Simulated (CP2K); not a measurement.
# Core excitations of boron trifluoride

Where do the core excitations of boron trifluoride lie (F K and B K edges), and which settings decide that?

Program: CP2K 2026.2. Level of theory: linear-response TDDFT with core-valence separation, all-electron GAPW. Results are calculated unless marked as measured.

### Step 1. The starting structure

Bond lengths: F1–B2 1.444 Å, B2–F3 1.444 Å, B2–F4 1.444 Å. Angles: F1–B2–F3 120.0°, F1–B2–F4 120.0°, F3–B2–F4 120.0°.

### Step 2. Relaxing the start structure

The start structure is a rough guess, built from the bonding pattern.

Input file run.inp:

```
&GLOBAL
  PROJECT mol
  RUN_TYPE GEO_OPT
  PRINT_LEVEL LOW
  PREFERRED_DIAG_LIBRARY SCALAPACK
&END GLOBAL
&MOTION
  &GEO_OPT
    OPTIMIZER BFGS
    MAX_ITER 60
    MAX_FORCE 6.0E-4
    MAX_DR 6.0E-3
    RMS_DR 3.0E-3
  &END GEO_OPT
&END MOTION
&FORCE_EVAL
  &DFT
    BASIS_SET_FILE_NAME BASIS_MOLOPT_UZH
    POTENTIAL_FILE_NAME POTENTIAL_UZH
    CHARGE 0
    &MGRID
      CUTOFF 320
      REL_CUTOFF 40
    &END MGRID
    &SCF
      EPS_SCF 1.0E-6
      MAX_SCF 60
    &END SCF
    &XC
      &XC_FUNCTIONAL PBE
      &END XC_FUNCTIONAL
    &END XC
  &END DFT
  &SUBSYS
    &CELL
      ABC 10 10 10
      PERIODIC XYZ
    &END CELL
    &TOPOLOGY
      &CENTER_COORDINATES
      &END CENTER_COORDINATES
    &END TOPOLOGY
    &COORD
      F     1.296000   -0.634500    0.061300
      B     0.000100   -0.000000   -0.002400
      F    -1.196900   -0.806400   -0.054600
      F    -0.099100    1.440800   -0.004300
    &END COORD
    &KIND F
      BASIS_SET TZV2P-MOLOPT-PBE-GTH-q7
      POTENTIAL GTH-PBE-q7
    &END KIND
    &KIND B
      BASIS_SET TZV2P-MOLOPT-PBE-GTH-q3
      POTENTIAL GTH-PBE-q3
    &END KIND
  &END SUBSYS
&END FORCE_EVAL
```

Command:

```bash
$ OMP_NUM_THREADS=2 cp2k.psmp -i run.inp -o run.out
```

Numbers of over 12 decimals in the logs are rounded to 6 here.

The log of the run:

```text
 [... set-up and first SCF ...]
    13 DIIS/Diag.  0.36E-06    0.3     0.00000012       -75.6945681635 -9.12E-12
  *** SCF run converged in    13 steps ***
  Electronic density on regular grids:        -24.0000028084       -0.0000028084
  Core density on regular grids:               23.9999999991       -0.0000000009
  Total charge density on r-space grids:       -0.0000028093
  Total charge density g-space grids:          -0.0000028093
  Overlap energy of the core charge distribution:               1.59871e-07
[...]
Total charge density on r-space grids:       -0.0000079927
  Total charge density g-space grids:          -0.0000079927
  Overlap energy of the core charge distribution:               2.43384e-06
  Self energy of the core charge distribution:               -199.114240
  Core Hamiltonian energy:                                     56.494189
  Hartree energy:                                              81.995975
  Exchange-correlation energy:                                -15.100189
  Total energy:                                               -75.724262
 ENERGY| Total FORCE_EVAL ( QS ) energy [hartree]            -75.724262
```

The job ended after 64 s (2 threads of Arm Neoverse V1, shared host; peak memory 0.58 GiB; 2 min of CPU time).

The optimisation converged. Bond lengths (Å): F1–B2 1.329, B2–F3 1.331, B2–F4 1.328.

### Step 3. F K edge, PBEh(45%), aug-cc-pVTZ

One atom of each bonding pattern is excited: F1 (bonded to B), counted 3 times.

Input file run.inp:

```
&GLOBAL
  PROJECT mol
  RUN_TYPE ENERGY
  PRINT_LEVEL LOW
  PREFERRED_DIAG_LIBRARY SCALAPACK
&END GLOBAL
&FORCE_EVAL
  &DFT
    BASIS_SET_FILE_NAME EMSL_BASIS_SETS
    POTENTIAL_FILE_NAME POTENTIAL
    AUTO_BASIS RI_XAS MEDIUM
    CHARGE 0
    &MGRID
      CUTOFF 300
      REL_CUTOFF 50
      NGRIDS 5
    &END MGRID
    &QS
      METHOD GAPW
    &END QS
    &POISSON
      PERIODIC NONE
      PSOLVER WAVELET
    &END POISSON
    &SCF
      SCF_GUESS ATOMIC
      EPS_SCF 1.0E-07
      MAX_SCF 60
    &END SCF
    &XC
      &XC_FUNCTIONAL
        &HYB_GGA_XC_PBEH
          _BETA 0.45
        &END HYB_GGA_XC_PBEH
      &END XC_FUNCTIONAL
      &HF
        FRACTION 0.45
        &MEMORY
          MAX_MEMORY 3000
        &END MEMORY
      &END HF
    &END XC
    &XAS_TDP
      &DONOR_STATES
        DEFINE_EXCITED BY_INDEX
        ATOM_LIST 1
        STATE_TYPES 1s
        N_SEARCH 4
        LOCALIZE
      &END DONOR_STATES
      TAMM_DANCOFF T
      N_EXCITED 30
      GRID F 150 200
      &KERNEL
        RI_REGION 3
        &XC_FUNCTIONAL
          &HYB_GGA_XC_PBEH
            _BETA 0.45
          &END HYB_GGA_XC_PBEH
        &END XC_FUNCTIONAL
        &EXACT_EXCHANGE
          FRACTION 0.45
        &END EXACT_EXCHANGE
      &END KERNEL
    &END XAS_TDP
    &LOCALIZE
    &END LOCALIZE
  &END DFT
  &SUBSYS
    &CELL
      ABC 11 11 11
      PERIODIC NONE
    &END CELL
    &TOPOLOGY
      &CENTER_COORDINATES
      &END CENTER_COORDINATES
    &END TOPOLOGY
    &COORD
      F     1.200889   -0.568163    0.061363
      B    -0.001309   -0.003905    0.000085
      F    -1.104021   -0.748351   -0.030688
      F    -0.095559    1.320418   -0.030760
    &END COORD
    &KIND F
      BASIS_SET aug-cc-pVTZ
      POTENTIAL ALL
    &END KIND
    &KIND B
      BASIS_SET aug-cc-pVTZ
      POTENTIAL ALL
    &END KIND
  &END SUBSYS
&END FORCE_EVAL
```

The log of the run:

```text
[banner, memory and clock lines left out]
 [... set-up lines ...]
 [... banner ...]
 TOTAL NUMBERS AND MAXIMUM NUMBERS
  Total number of            - Atomic kinds:                                   2
                             - Atoms:                                          4
                             - Shell sets:                                    52
                             - Shells:                                        56
                             - Primitive Cartesian functions:                 88
                             - Cartesian basis functions:                    220
                             - Spherical basis functions:                    184
  Maximum angular momentum of the orbital basis functions:                     3
 SCF PARAMETERS         Density guess:                                    ATOMIC
                        max_scf:                                              60
                        max_scf_history:                                       0
                        max_diis:                                              4
                        eps_scf:                                        1.00E-07
                        eps_scf_history:                                0.00E+00
                        eps_diis:                                       1.00E-01
                        eps_eigval:                                     1.00E-05
                        level_shift [a.u.]:                             0.000000
                        Mixing method:                           DIRECT_P_MIXING
                        No outer SCF
 Extrapolation method: initial_guess
 Number of electrons:                                                         32
 Number of occupied orbitals:                                                 16
 Number of molecular orbitals:                                                16
 Number of orbital functions:                                                184
 Number of independent orbital functions:                                    184
 SCF WAVEFUNCTION OPTIMIZATION
  Step     Update method      Time    Convergence         Total energy    Change
     1 P_Mix/Diag. 0.40E+00   12.2     0.37033021      -324.7003290326 -3.25E+02
     2 P_Mix/Diag. 0.40E+00    1.8     0.21344320      -324.5149786390  1.85E-01
     3 P_Mix/Diag. 0.40E+00    1.8     0.12952182      -324.4386089351  7.64E-02
     4 P_Mix/Diag. 0.40E+00    1.8     0.07930928      -324.4072825737  3.13E-02
     5 DIIS/Diag.  0.11E-01    1.8     0.05005391      -324.3939678804  1.33E-02
     6 DIIS/Diag.  0.24E-02    1.8     0.00268015      -324.3823152602  1.17E-02
     7 DIIS/Diag.  0.79E-02    1.8     0.00403807      -324.3822615792  5.37E-05
     8 DIIS/Diag.  0.25E-03    1.8     0.00016595      -324.3823209687 -5.94E-05
     9 DIIS/Diag.  0.26E-03    1.8     0.00008415      -324.3823209634  5.35E-09
    10 DIIS/Diag.  0.22E-04    1.8     0.00000722      -324.3823210029 -3.96E-08
    11 DIIS/Diag.  0.85E-05    1.8     0.00000088      -324.3823210033 -3.29E-10
    12 DIIS/Diag.  0.58E-06    1.8     0.00000015      -324.3823210033 -2.31E-11
    13 DIIS/Diag.  0.27E-06    1.8     0.00000004      -324.3823210033 -1.53E-12
  *** SCF run converged in    13 steps ***
  Electronic density on regular grids:        -23.7307148032        8.2692851968
  Core density on regular grids:               32.0000000000        0.0000000000
  Hard and soft densities (Lebedev):         -217.5861695149     -209.3168836257
  Total Rho_soft + Rho1_hard - Rho1_soft      -32.0000006924
  Total charge density (r-space):              -0.0000006924
  Total Rho_soft + Rho0_soft (g-space):        -0.0000009061
  Overlap energy of the core charge distribution:               1.25224e-05
  Self energy of the core charge distribution:               -329.942507
  Core Hamiltonian energy:                                    -20.424073
  Hartree energy:                                              47.707321
  Exchange-correlation energy:                                 -8.463089
  Hartree-Fock Exchange energy:                               -15.386111
  GAPW| Exc from hard and soft atomic rho1:                   -11.408949
  GAPW| local Eh = 1 center integrals:                         13.535074
  Total energy:                                              -324.382321
  !===========================================================================!
  !                              XAS TDP                                      !
  !    Starting TDDFPT driven X-rays absorption spectroscopy calculations     !
  !===========================================================================!
  # Create and initialize the XAS_TDP environment
 LOCALIZE| The spread relative to a set of orbitals is computed
 LOCALIZE| Orbitals to be localized: Those with index between          1 and        4
 LOCALIZE| Spread defined by the Berry phase operator
 LOCALIZE| Optimal unitary transformation generated by Jacobi algorithm
  XAS_TDP| Reference calculation: Restricted Closed-Shell Kohn-Sham
  XAS_TDP| Tamm-Dancoff Approximation (TDA): On
  XAS_TDP| Transition Dipole Representation: VELOCITY
  XAS_TDP| EPS_PGF_XAS: 1.0E-05 (= EPS_PGF_ORB)
  XAS_TDP| EPS_FILTER: 1.0E-10
  XAS_TDP| Radial Grid(s) Info: Kind,  na,  nr
                                   F, 150, 200
  XAS_TDP| RI Region's Radius:  3.00 Ang
  XAS_TDP| XC Kernel Functional(s) used for the kernel:
 [... set-up lines ...]
  XAS_TDP| Exact Exchange Kernel: Yes
  EXACT_EXCHANGE| Scale: 0.450
  EXACT_EXCHANGE| Potential : Coulomb
  EXACT_EXCHANGE| EPS_SCREENING: 1.0E-08
  XAS_TDP| Overlap matrix occupation:  1.00
  # Localizing core orbitals for better identification
    Spread Functional     sum_in -w_i ln(|z_in|^2)    sum_in w_i(1-|z_in|^2)
                          sum_in w_i(1-|z_in|^2)/n
    Initial Spread (Berry) :                 0.2772396035        0.2768274860
                                             0.0692068715
    Localization by iterative Jacobi rotation
    Localization  for spin   1 converged in      2 iterations
    Spread Functional     sum_in -w_i ln(|z_in|^2)    sum_in w_i(1-|z_in|^2)
                          sum_in w_i(1-|z_in|^2)/n
    Total Spread (Berry) :                   0.2716640158        0.2712593858
                                             0.0678148465
  # Diagonalize localized MOs wrt the KS matrix in the subspace of each excited
    atom for better donor state identification.
  # Assign the relevant subset of the    4  lowest energy MOs to excited atoms
                    Associated    Associated        Distance to   MO spread (Ang^2)
  Spin  MO index    atom index     atom kind    MO center (Ang)   -w_i ln(|z_ij|^2)
     1         2             1             F          8.672E-05           1.172E-02
  # Integrating the xc kernel on the atomic grids ...
      Excited atom, natoms in RI_REGION:
                 1                    4
  # Computing the RI 3-center Coulomb integrals ...
  # Computing the RI 3-center Exchange integrals for batch    1(/   1) of 1 atoms of kind: F
  # Start of calculations for donor state of type 1s for atom   1 of kind F
    The following localized MO(s) have been associated with the donor state(s)
    based on the overlap with the components of a minimal STO basis:
                                             Spin   MO index     overlap(sum)
                                                1          2          0.99898
    The next best overlap for spin 1 is 0.00000 for MO with index    1
    Mulliken population analysis retricted to the associated MO(s) yields:
                                                  Spin  MO index     charge
                                                     1         2      0.999
    Calculations done:
    First singlet XAS excitation energy (eV):                683.001821
  !===========================================================================!
  !     End of TDDFPT driven X-rays absorption spectroscopy calculations      !
  !===========================================================================!
 ENERGY| Total FORCE_EVAL ( QS ) energy [hartree]           -324.382321
```

Wall time 41 s (2 threads); peak memory 2 GiB; 73 s of CPU time.

184 basis functions. The leading line of an atom is its first one with 35 % of the strongest within 2.5 eV of its lowest line over the strength cut. The first lines with a strength over 0.0015, states within 0.01 eV together:

```tsv
atom	energy (eV)	states	strength, one atom
F1 (bonded to B), 3 alike	683.00	1	0.0182
	683.71	1	0.0039
	685.63	1	0.0043
	685.67	1	0.0034
	686.85	1	0.0088
	688.03	1	0.0054
	688.19	1	0.0041
```

On this uncorrected scale the thresholds (GW2X ionisation energy less its shift, from the run below) lie at F1 686.5 eV; lines above them are discretised continuum.

Broadened with Gaussians of full width 0.5 eV, alike atoms added (oscillator strength per eV; rows of zeros left out):

```tsv
E (eV)	sum
682.50	0.006
682.75	0.051
683.00	0.102
683.25	0.054
683.50	0.020
683.75	0.022
684.00	0.009
684.25	0.001
685.25	0.008
685.50	0.034
685.75	0.039
686.00	0.011
686.25	0.002
686.50	0.013
686.75	0.045
687.00	0.039
687.25	0.008
687.50	0.002
687.75	0.017
688.00	0.049
688.25	0.061
688.50	0.062
688.75	0.034
689.00	0.008
689.25	0.008
689.50	0.007
689.75	0.002
690.00	0.002
690.25	0.007
690.50	0.010
690.75	0.007
691.00	0.008
691.25	0.027
691.50	0.068
691.75	0.071
692.00	0.053
692.25	0.025
692.50	0.004
692.75	0.002
693.00	0.004
693.25	0.004
693.50	0.001
694.00	0.001
694.25	0.011
694.50	0.026
694.75	0.017
695.00	0.005
695.25	0.016
695.50	0.040
695.75	0.026
696.00	0.006
696.25	0.014
696.50	0.031
696.75	0.017
```

### Step 4. GW2X correction, F K edge

Changed: GW2X switched on. The orbitals of the earlier run with this functional and basis are copied in, so most of the SCF is skipped.

Changes to run.inp since step 3:

```diff
@@ -25,3 +25,3 @@
     &SCF
-      SCF_GUESS ATOMIC
+      SCF_GUESS RESTART
       EPS_SCF 1.0E-07
@@ -64,2 +64,4 @@
       &END KERNEL
+      &GW2X
+      &END GW2X
     &END XAS_TDP
```

The log of the run:

```text
 [... SCF ...]
 Total energy:                                              -324.382321
 [...]
  # Start of calculations for donor state of type 1s for atom   1 of kind F
    The following localized MO(s) have been associated with the donor state(s)
    based on the overlap with the components of a minimal STO basis:
                                             Spin   MO index     overlap(sum)
                                                1          2          0.99898
    The next best overlap for spin 1 is 0.00000 for MO with index    1
    Mulliken population analysis retricted to the associated MO(s) yields:
                                                  Spin  MO index     charge
                                                     1         2      0.999
    - GW2X correction for donor MO with spin  1 and MO index    2:
                             iteration                convergence (eV)
                                     1                       20.960841
                                     2                        4.476657
                                     3                        0.075606
                                     4                        0.000019
      Final GW2X shift for this donor MO (eV):   4.763887
    Calculations done:
    First singlet XAS excitation energy (eV):                687.765709
    Ionization potentials for XPS (GW2X):                    691.261596
  !===========================================================================!
  !     End of TDDFPT driven X-rays absorption spectroscopy calculations      !
  !===========================================================================!
 ENERGY| Total FORCE_EVAL ( QS ) energy [hartree]           -323.315531
```

It took 20 s on 2 threads; peak memory 2 GiB; 36 s of CPU time.

The closing ENERGY line (-323.316 Ha) differs from the SCF total energy (-324.382 Ha); it is printed after the GW2X step and isn't used here.

Against PBEh(45%) in aug-cc-pVTZ, the leading line moves by +4.77 eV, to 687.77 eV.

```tsv
atom	GW2X shift (eV)	core ionisation energy (eV)	leading line (eV)	term value (eV)
F1	4.76	691.26	687.77	3.49
```

### Step 5. B K edge, PBEh(45%), aug-cc-pVTZ

One atom of each bonding pattern is excited: B2 (bonded to 3 F).

Changes to run.inp since step 4:

```diff
@@ -45,3 +45,3 @@
         DEFINE_EXCITED BY_INDEX
-        ATOM_LIST 1
+        ATOM_LIST 2
         STATE_TYPES 1s
@@ -52,3 +52,3 @@
       N_EXCITED 30
-      GRID F 150 200
+      GRID B 150 200
       &KERNEL
@@ -64,4 +64,2 @@
       &END KERNEL
-      &GW2X
-      &END GW2X
     &END XAS_TDP
```

The log of the run:

```text
 [... SCF ...]
 Total energy:                                              -324.382321
 [...]
  # Start of calculations for donor state of type 1s for atom   2 of kind B
    The following localized MO(s) have been associated with the donor state(s)
    based on the overlap with the components of a minimal STO basis:
                                             Spin   MO index     overlap(sum)
                                                1          4          1.01209
    The next best overlap for spin 1 is 0.00000 for MO with index    1
    Mulliken population analysis retricted to the associated MO(s) yields:
                                                  Spin  MO index     charge
                                                     1         4      1.014
    Calculations done:
    First singlet XAS excitation energy (eV):                189.909550
  !===========================================================================!
  !     End of TDDFPT driven X-rays absorption spectroscopy calculations      !
  !===========================================================================!
 ENERGY| Total FORCE_EVAL ( QS ) energy [hartree]           -324.382321
```

Wall time 20 s (2 threads); peak memory 1.9 GiB.

184 basis functions. The leading line of an atom is its first one with 35 % of the strongest within 2.5 eV of its lowest line over the strength cut. The first lines with a strength over 0.0015, states within 0.01 eV together:

```tsv
atom	energy (eV)	states	strength, one atom
B2 (bonded to 3 F)	189.91	1	0.1017
	194.61	1	0.0042
	194.73	2	0.0020
	196.96	1	0.0113
	196.97	1	0.0101
	197.81	1	0.0075
	197.86	1	0.0066
```

On this uncorrected scale the thresholds (GW2X ionisation energy less its shift, from the run below) lie at B2 195.5 eV; lines above them are discretised continuum.

Broadened with Gaussians of full width 0.5 eV, alike atoms added (oscillator strength per eV; rows of zeros left out):

```tsv
E (eV)	sum
189.25	0.002
189.50	0.030
189.75	0.144
190.00	0.174
190.25	0.053
190.50	0.004
194.25	0.002
194.50	0.009
194.75	0.010
195.00	0.003
196.50	0.004
196.75	0.024
197.00	0.040
197.25	0.017
197.50	0.010
197.75	0.028
198.00	0.034
198.25	0.018
198.50	0.004
199.25	0.005
199.50	0.059
199.75	0.190
200.00	0.171
200.25	0.043
200.50	0.006
200.75	0.035
201.00	0.106
201.25	0.088
201.50	0.022
201.75	0.002
202.50	0.005
202.75	0.030
203.00	0.051
203.25	0.022
203.50	0.003
```

(Continued in part 2 of 2.)

[Banner, clock and machine lines of the logs are left out without a mark of their own.]

[Logs are printed without paths, hosts, clocks, repeated set-up lines and the standing remarks that a program may print on its own settings, such as how far it seeks lower states.]

[Hosts, paths, dates, database ids (printed as entryN), source tags and the programs' standing remarks are cut or masked in the printed files.]
